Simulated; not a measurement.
# From LDA to G0W0: Ge2MoN4 (MoSi2N4-type monolayer)

Wanted: the gap of Ge2MoN4 (MoSi2N4-type monolayer) with a many-body correction, and the time that it takes.

Main program and level: unnamed code; LDA, then G0W0 on it, plane waves, PAW.

Report form: the programs' logs are mostly left out.

In doubt: masses and optical values from hybrid runs of this build are listed as unsure (in some of the runs), which bears on the screening that GW takes from such a start.

## 1. Set-up

The cell holds 7 atoms: 1 Mo, 4 N and 2 Ge. Its edges and angles: a = 2.974 Å, b = 2.974 Å, c = 37.700 Å, α = 90.0°, β = 90.0°, γ = 120.0°. Vacuum lies along c.

As a file:

```cif
data_structure
_symmetry_space_group_name_H-M 'P 1'
_symmetry_Int_Tables_number 1
_cell_length_a 2.9743
_cell_length_b 2.9743
_cell_length_c 37.7000
_cell_angle_alpha 90.000
_cell_angle_beta 90.000
_cell_angle_gamma 120.000
_cell_volume 288.84
loop_
_atom_site_label
_atom_site_type_symbol
_atom_site_fract_x
_atom_site_fract_y
_atom_site_fract_z
_atom_site_occupancy
Mo1 Mo 0.00000 0.00000 0.50000 1
N2 N 0.33333 0.66667 0.53171 1
N3 N 0.33333 0.66667 0.46829 1
Ge4 Ge 0.33333 0.66667 0.58067 1
Ge5 Ge 0.33333 0.66667 0.41933 1
N6 N 0.66667 0.33333 0.59642 1
N7 N 0.66667 0.33333 0.40358 1
```

The structure was relaxed with LDA. The runs that relaxed it are not among those shown. The Coulomb interaction is cut off across the vacuum.

The logs state that the PAW files were generated under PBE.

## 2. The LDA band structure

Levels along a band path and on the mesh show where this functional puts the band edges.

This step: DFT, LDA, plane waves, PAW; PAW set soft_1.

The input, input.yaml:

```yaml
crystal:
  lattice:
    - [2.9743497379, 0.0, 0.0]
    - [-1.4871748689, 2.5758624327, 0.0]
    - [0.0, 0.0, 37.7]
  atoms:
    - { symbol: Mo, position: [0.0, 0.0, 0.5] }
    - { symbol: "N", position: [0.3333333333, 0.6666666667, 0.5317146755] }
    - { symbol: "N", position: [0.3333333333, 0.6666666667, 0.4682853245] }
    - { symbol: Ge, position: [0.3333333333, 0.6666666667, 0.5806690192] }
    - { symbol: Ge, position: [0.3333333333, 0.6666666667, 0.4193309808] }
    - { symbol: "N", position: [0.6666666667, 0.3333333333, 0.5964224723] }
    - { symbol: "N", position: [0.6666666667, 0.3333333333, 0.4035775277] }
  periodic: [true, true, false]
kpoints:
  mp_grid: { grid: [9, 9, 1] }
  band_path:
    path:
      - [0, 0, 0]
      - [0.5, 0, 0]
      - [0.3333333333333, 0.3333333333333, 0]
      - [0, 0, 0]
    npoints: 10
hamiltonian:
  xc: lda
  pseudopotentials: { kind: paw, paw: { folder: soft_1 }, xc_functional: pbe }
scf:
  occupations: { method: fermi_dirac, width: 0.02 }
  n_extra_bands: 6
output:
  eigenvalues: true
  write_density: true
  write_potential: true
  elf: true
  volumetric_format: npy
```

Run with:

```console
dft run input.yaml --threads 4 --pin off --max-ram 17510MiB --backend cpu --events-out ev --progress --plain --runs-dir out
```

Elapsed: 19 s, on 4 threads of Arm Neoverse N1, shared host; peak memory 0.68 GiB; 74 s of CPU time.

Numbers from this step:

```
filled bands                    : 31
gap                             : 1.010 eV
valence top at                  : k = (0.050, 0.000, 0.000)
conduction bottom at            : K
least direct gap                : 1.738 eV
cell height                     : 37.70 Å
thickness between outer atoms   : 7.270 Å
ionisation potential (top face) : 5.697 eV
electron affinity (top face)    : 4.687 eV
```

Over mesh and path the gap is 1.010 eV, from k = (0.050, 0.000, 0.000) to k = (0.333, 0.333, 0.000). The least direct gap found is 1.738 eV, at k = (0.333, 0.333, 0.000). On the 9×9×1 mesh alone the same run gives 1.024 eV, so that mesh misses an edge of LDA: 1.024 − 1.010 = +0.014 eV. The program's warnings for this run: xc potential rough in thin density.

Electronic bands along the path, in eV, zero at the top of the highest nominally filled band:

| point | band 28 | band 29 | band 30 | band 31 | band 32 | band 33 | band 34 | band 35 |
| --- | --- | --- | --- | --- | --- | --- | --- | --- |
| Γ | -2.81 | -2.81 | -2.01 | -0.01 | 2.31 | 2.37 | 2.73 | 2.73 |
| halfway | -3.40 | -3.32 | -2.07 | -1.08 | 2.34 | 2.54 | 2.77 | 3.91 |
| M | -2.93 | -2.38 | -2.05 | -1.12 | 2.33 | 2.53 | 2.58 | 2.95 |
| halfway | -3.26 | -2.66 | -2.20 | -1.05 | 1.75 | 3.10 | 3.37 | 4.32 |
| K | -2.99 | -2.68 | -2.45 | -0.73 | 1.01 | 3.38 | 4.14 | 4.72 |
| halfway | -3.15 | -2.97 | -2.09 | -1.29 | 2.40 | 2.59 | 2.87 | 4.27 |
| Γ | -2.81 | -2.81 | -2.01 | -0.01 | 2.31 | 2.37 | 2.73 | 2.73 |

Valence density in the ca plane at fractional y = 0.667, with atoms of N and Ge within 0.2 Å of it. It is the smooth field of the valence electrons, not physical close to the nuclei.

Values in e/Å³, 5 rows by 16 columns, each cell a mean:
```
 0  0  0  0  0  0  0  0  1  0  0  0  0  0  0  0
 0  0  0  0  0  1  0  0  1  1  0  0  0  0  0  0
 0  0  0  0  0  8  2  2  1  2  2  7  3  0  0  0
 0  0  0  0  0 16  3  3  1  2  2 14  5  0  0  0
 0  0  0  0  0  1  0  1  1  1  1  1  1  0  0  0
```
Columns run along c (16.0 Å, from fractional 0.27 to 0.70 of the cell), rows up along a (3.0 Å). Atoms in or near the plane, at fractional coordinates: N at (0.53, 0.33), N at (0.47, 0.33), Ge at (0.58, 0.33), Ge at (0.42, 0.33).

Electrostatic potential energy in the ca plane at fractional y = 0.667, with atoms of N and Ge within 0.2 Å of it. With pseudopotentials it is smooth inside the atoms' cores, unlike the true potential.

Values in eV, 5 rows by 16 columns, each cell a mean:
```
  0   0   0   0   0   0   0  -4  -8  -4  -7 -27 -10  -4  -8  -6
  0   0   0   0   0   0   0  -5 -16  -7  -7 -18  -9  -5 -16  -8
  0   0   0   0   0   0  -1 -13 -28 -21 -33  -9 -29 -22 -28 -18
  0   0   0   0   0   0  -1 -15 -25 -25 -39  -9 -34 -28 -26 -20
  0   0   0   0   0   0  -1  -7 -23 -10 -13 -13 -13  -9 -23 -11
```
Columns run along c (16.0 Å, from fractional 0.20 to 0.62 of the cell; values clipped at the 3rd and 97th percentile), rows up along a (3.0 Å). Atoms in or near the plane, at fractional coordinates: N at (0.53, 0.33), N at (0.47, 0.33), Ge at (0.58, 0.33), Ge at (0.42, 0.33).

## 3. G0W0 on the 6×6×1 mesh

G0W0 replaces the xc potential by a self-energy built once from the orbitals of the start. Levels are corrected in the window of bands that the input names, at points of the mesh.

This step: G0W0 on LDA, plane waves, PAW; PAW set soft_1.

input.yaml, the sections that differ from step 2:

```yaml
kpoints:
  mp_grid: { grid: [6, 6, 1] }
scf:
  occupations: { method: fixed }
  convergence: { dr2_threshold: 1.0e-10 }
gw:
  n_empty_bands: 343
  ecut_chi: 65.0
  qp_bands: [v2, c2]
  qp_kpoints: band_edges
  screening: { model: contour_deformation }
# crystal, hamiltonian: as in step 2
# output: removed
```

Run time: 5.8 min. Hardware: 4 threads; peak memory 3.1 GiB; 22 min of CPU time.

Numbers from this step:

```
bands summed                                    : 374
plane waves in the screening matrix             : 283
q-points in the mesh                            : 36
G0W0 gap over the corrected points              : 1.700 eV
k of the valence top                            : 0, 0, 0
k of the conduction bottom                      : 0.3333, 0.3333, 0
starting gap on the mesh                        : 1.021 eV
Z at the valence top                            : 0.7503
Z at the conduction bottom                      : 0.7395
least direct G0W0 gap over the corrected points : 2.412 eV
```

Over 6 of 7 irreducible mesh points the G0W0 gap is 1.700 eV, from k = Γ to k = (0.333, 0.333, 0.000). The LDA gap of this run on the mesh is 1.021 eV. The two states that bound the G0W0 gap lie that far apart at the start, so the correction of the gap is 1.700 − 1.021 = +0.679 eV. The start of this run differs from the step before in mesh (9×9×1 and 6×6×1). The program's warnings for this run: metallic iterate.

Labels follow the order of the start: v1 is the top filled band, c1 the lowest empty one; levels that stay degenerate share a row, the window can cut a multiplet, doubted levels are not marked in this list, bands outside the window were not corrected, and the list may be a part of the corrected levels. Levels before and after the correction, in eV, zero at the valence-band top of each column:

|  | conduction bottom | valence top |
| --- | --- | --- |
| Kohn-Sham | 1.02 | 0.00 |
| G0W0 | 1.70 | 0.00 |

|  | level | occupation | energy (eV) |
| --- | --- | --- | --- |
| Kohn-Sham | Γ v2 | 2 | -1.996 |
| Kohn-Sham | Γ v1 | 2 | 0.000 |
| Kohn-Sham | Γ c1 | 0 | 2.328 |
| Kohn-Sham | Γ c2 | 0 | 2.394 |
| Kohn-Sham | (0.333 0.333 0) v2 | 2 | -2.435 |
| Kohn-Sham | (0.333 0.333 0) v1 | 2 | -0.712 |
| Kohn-Sham | (0.333 0.333 0) c1 | 0 | 1.021 |
| Kohn-Sham | (0.333 0.333 0) c2 | 0 | 3.393 |
| G0W0 | Γ v2 | 2 | -2.511 |
| G0W0 | Γ v1 | 2 | 0.000 |
| G0W0 | Γ c1 | 0 | 3.117 |
| G0W0 | Γ c2 | 0 | 3.247 |
| G0W0 | (0.333 0.333 0) v2 | 2 | -3.179 |
| G0W0 | (0.333 0.333 0) v1 | 2 | -0.712 |
| G0W0 | (0.333 0.333 0) c1 | 0 | 1.700 |
| G0W0 | (0.333 0.333 0) c2 | 0 | 4.171 |

The parts of the quasiparticle energy for the two states that bound the G0W0 gap, in eV on the run's own scale (QP = start + Σx + Σc − Vxc, with Σc at the quasiparticle energy):

| edge | k | band | start | Σx | Σc | Vxc | Z | QP |
| --- | --- | --- | --- | --- | --- | --- | --- | --- |
| valence top | Γ | 31 | −5.717 | −20.194 | 0.723 | −19.909 | 0.750 | −5.279 |
| conduction bottom | (0.333, 0.333, 0.000) | 32 | −4.696 | −17.009 | −3.197 | −21.323 | 0.740 | −3.580 |

## 4. Spin-orbit coupling in LDA

This run has two-component orbitals with spin-orbit coupling.

This step: DFT, LDA with spin-orbit coupling, plane waves, PAW; PAW set soft_1.

input.yaml, as its differences from that of step 3:

```diff
@@ -15,14 +15,20 @@
 kpoints:
-  mp_grid: { grid: [6, 6, 1] }
+  mp_grid: { grid: [9, 9, 1] }
+  band_path:
+    path:
+      - [0, 0, 0]
+      - [0.5, 0, 0]
+      - [0.3333333333333, 0.3333333333333, 0]
+      - [0, 0, 0]
+    npoints: 10
 hamiltonian:
   xc: lda
-  pseudopotentials: { kind: paw, paw: { folder: soft_1 }, xc_functional: pbe }
+  pseudopotentials: { kind: paw_fr, paw: { folder: soft_1 }, xc_functional: pbe }
 scf:
-  occupations: { method: fixed }
-  convergence: { dr2_threshold: 1.0e-10 }
-gw:
-  n_empty_bands: 343
-  ecut_chi: 65.0
-  qp_bands: [v2, c2]
-  qp_kpoints: band_edges
-  screening: { model: contour_deformation }
+  occupations: { method: fermi_dirac, width: 0.02 }
+  n_extra_bands: 12
+magnetization:
+  noncollinear: true
+  spin_orbit: true
+output:
+  eigenvalues: true
```

Elapsed: 2.1 min, on 4 threads; peak memory 2 GiB; 8.1 min of CPU time.

Numbers from this step:

| Item | Value |
| --- | --- |
| filled bands | 62 |
| gap | 1.008 eV |
| valence top at | k = (0.050, 0.000, 0.000) |
| conduction bottom at | K |
| least direct gap | 1.665 eV |
| cell height | 37.70 Å |
| thickness between outer atoms | 7.270 Å |
| ionisation potential (top face) | 5.697 eV |
| electron affinity (top face) | 4.690 eV |

Over mesh and path the gap is 1.008 eV, from k = (0.050, 0.000, 0.000) to k = (0.333, 0.333, 0.000). The least direct gap found is 1.665 eV, at k = (0.333, 0.333, 0.000). On the 9×9×1 mesh alone the same run gives 1.022 eV, so that mesh misses an edge of LDA+SOC: 1.022 − 1.008 = +0.014 eV. LDA+SOC against LDA: 1.008 − 1.010 = −0.002 eV, with the same mesh, set of files (read in its fully relativistic form for the spin-orbit run) and cutoff, and both edges at the same k points.

## 5. Side by side

Each gap is the least one over the points named; times are wall times on shared hosts, not benchmarks. A G0W0 time includes the run's own self-consistent start. Rows marked * are further runs, not shown as steps, whose inputs differ from the G0W0 step on the same start in the columns given; solver thresholds can differ too. Rows marked ? have an edge level that the program doubts.

| level | mesh | files, cutoff | bands summed, screening | points | gap (eV) | valence top | conduction bottom | least direct gap (eV) | time |
| --- | --- | --- | --- | --- | --- | --- | --- | --- | --- |
| LDA | 9×9×1 | soft_1 PAW, 420 eV | - | mesh and path | 1.010 | (0.050, 0.000, 0.000) | (0.333, 0.333, 0.000) | 1.738 | 19 s |
| LDA+SOC | 9×9×1 | soft_1 PAW, 420 eV | - | mesh and path | 1.008 | (0.050, 0.000, 0.000) | (0.333, 0.333, 0.000) | 1.665 | 2.1 min |
| G0W0@LDA*? | 6×6×1 | soft_1 PAW, 420 eV | 87, 19.5 eV | 6 of 7 irreducible mesh points | 1.775 | Γ | (0.333, 0.333, 0.000) | 2.384 | 43 s |
| G0W0@LDA* | 6×6×1 | soft_1 PAW, 420 eV | 190, 39 eV | 6 of 7 irreducible mesh points | 1.727 | Γ | (0.333, 0.333, 0.000) | 2.411 | 98 s |
| G0W0@LDA | 6×6×1 | soft_1 PAW, 420 eV | 374, 65 eV | 6 of 7 irreducible mesh points | 1.700 | Γ | (0.333, 0.333, 0.000) | 2.412 | 5.8 min |
| G0W0@LDA* | 6×6×1 | soft_1 PAW, 420 eV | 662, 97.5 eV | 6 of 7 irreducible mesh points | 1.716 | Γ | (0.333, 0.333, 0.000) | 2.440 | 22 min |
| G0W0@LDA* | 9×9×1 | soft_1 PAW, 420 eV | 190, 39 eV | 6 of 12 irreducible mesh points | 1.762 | Γ | (0.333, 0.333, 0.000) | 2.416 | 5.3 min |
| G0W0@LDA*? | 3×3×1 | soft_1 PAW, 420 eV | 190, 39 eV | all 3 irreducible mesh points | 1.228 | Γ | (0.333, 0.333, 0.000) | 2.101 | 27 s |

## 6. Summary of results

| Property | Result |
| --- | --- |
| LDA gap over mesh and path | 1.010 eV, from k = (0.050, 0.000, 0.000) to k = (0.333, 0.333, 0.000) |
| G0W0@LDA gap over 6 of 7 irreducible mesh points | 1.700 eV, from k = Γ to k = (0.333, 0.333, 0.000) |
| LDA+SOC gap over mesh and path | 1.008 eV |
| GW settings | 6×6×1 mesh, 343 empty bands, screening to 65 eV, PAW set soft_1 files |
| known limits | finite bands, screening cutoff and k mesh; no spin-orbit coupling in G0W0; screening cutoff under 40 eV in some runs; crude mesh |

What this shows: Over 6 of 7 irreducible mesh points the G0W0 gap is 1.700 eV, from k = Γ to k = (0.333, 0.333, 0.000). The LDA gap of this run on the mesh is 1.021 eV. The two states that bound the G0W0 gap lie that far apart at the start, so the correction of the gap is 1.700 − 1.021 = +0.679 eV. The valence state moves by −5.279 − (−5.717) = +0.438 eV and the conduction state by −3.580 − (−4.696) = +1.116 eV, on the run's own scale; how far single levels stand from their limit in bands is not shown. Over mesh and path, LDA puts the valence top at k = (0.050, 0.000, 0.000), where no G0W0 correction was computed. The G0W0 gap over the whole zone is therefore not known from this run; at its settings it can only be equal to or under the 1.700 eV found, and no correction is carried over from another point. For the start itself the gap is 1.010 eV over mesh and path and 1.021 eV on the mesh of the G0W0 run, in runs that differ in mesh (9×9×1 and 6×6×1). From 87 bands and 19.5 eV to 662 bands and 97.5 eV the gap moves by 1.716 − 1.775 = −0.059 eV (rung by rung 1.775, 1.727, 1.700, 1.716 eV); bands and screening cutoff rise together, so their parts are not told apart. The gap turns back along the series (1.775, 1.727, 1.700, 1.716 eV), so no line is drawn and the limit is not known. With the 9×9×1 mesh in place of the 6×6×1 mesh and all else as in the G0W0@LDA row with 190 bands, the gap differs by 1.762 − 1.727 = +0.035 eV, and that of the start by 1.024 − 1.021 = +0.003 eV. With the 3×3×1 mesh in place of the 6×6×1 mesh and all else as in the G0W0@LDA row with 190 bands, the gap differs by 1.228 − 1.727 = −0.499 eV, and that of the start by 0.963 − 1.021 = −0.058 eV. The program doubts an edge level of G0W0@LDA with 190 bands (3×3×1, soft_1 PAW). G0W0 on other starts in this series, not shown as steps and not all at these settings: 1.884 eV on HSE06 (6×6×1, soft_1 PAW, 190 bands, 39 eV). LDA+SOC against LDA: 1.008 − 1.010 = −0.002 eV, with the same mesh, set of files (read in its fully relativistic form for the spin-orbit run) and cutoff, and both edges at the same k points. What spin-orbit coupling does to the G0W0 levels was not computed, so no sum with the G0W0 gap is formed. For the G0W0 step: the program's warnings for this run: metallic iterate. For the further run with 87 bands on the 6×6×1 mesh, the program warns: metallic iterate. For the further run with 190 bands on the 6×6×1 mesh, the program warns: metallic iterate. For the further run with 662 bands on the 6×6×1 mesh, the program warns: metallic iterate. For the further run with 190 bands on the 9×9×1 mesh, the program warns: metallic iterate. For the further run with 190 bands on the 3×3×1 mesh, the program warns: metallic iterate. The G0W0 runs are scalar-relativistic. G0W0 is shown with one set of atomic data (soft_1 PAW), so the error from the files is not known here. A screening cutoff under 40 eV is crude: G0W0@LDA with 87 bands at 19.5 eV and G0W0@LDA with 190 bands at 39 eV. The 3×3×1 mesh is crude for this cell: the images of its supercell lie only 9 Å apart.

[Paths, hosts, dates, memory and timing lines, banners, echoed tables and standing remarks are left out of the program output.]

[Logs are printed without paths, hosts, clocks, repeated set-up lines and the standing remarks that a program may print on its own settings, such as how far it seeks lower states.]

[Runs of the session that timed out or met a known fault of the program may be left out.]

[Cells called generated may have been cut or substituted from an entry of the Crystallography Open Database or the Materials Project.]

[Hosts, paths, dates, database ids (printed as entryN), source tags and the programs' standing remarks are cut or masked in the printed files.]
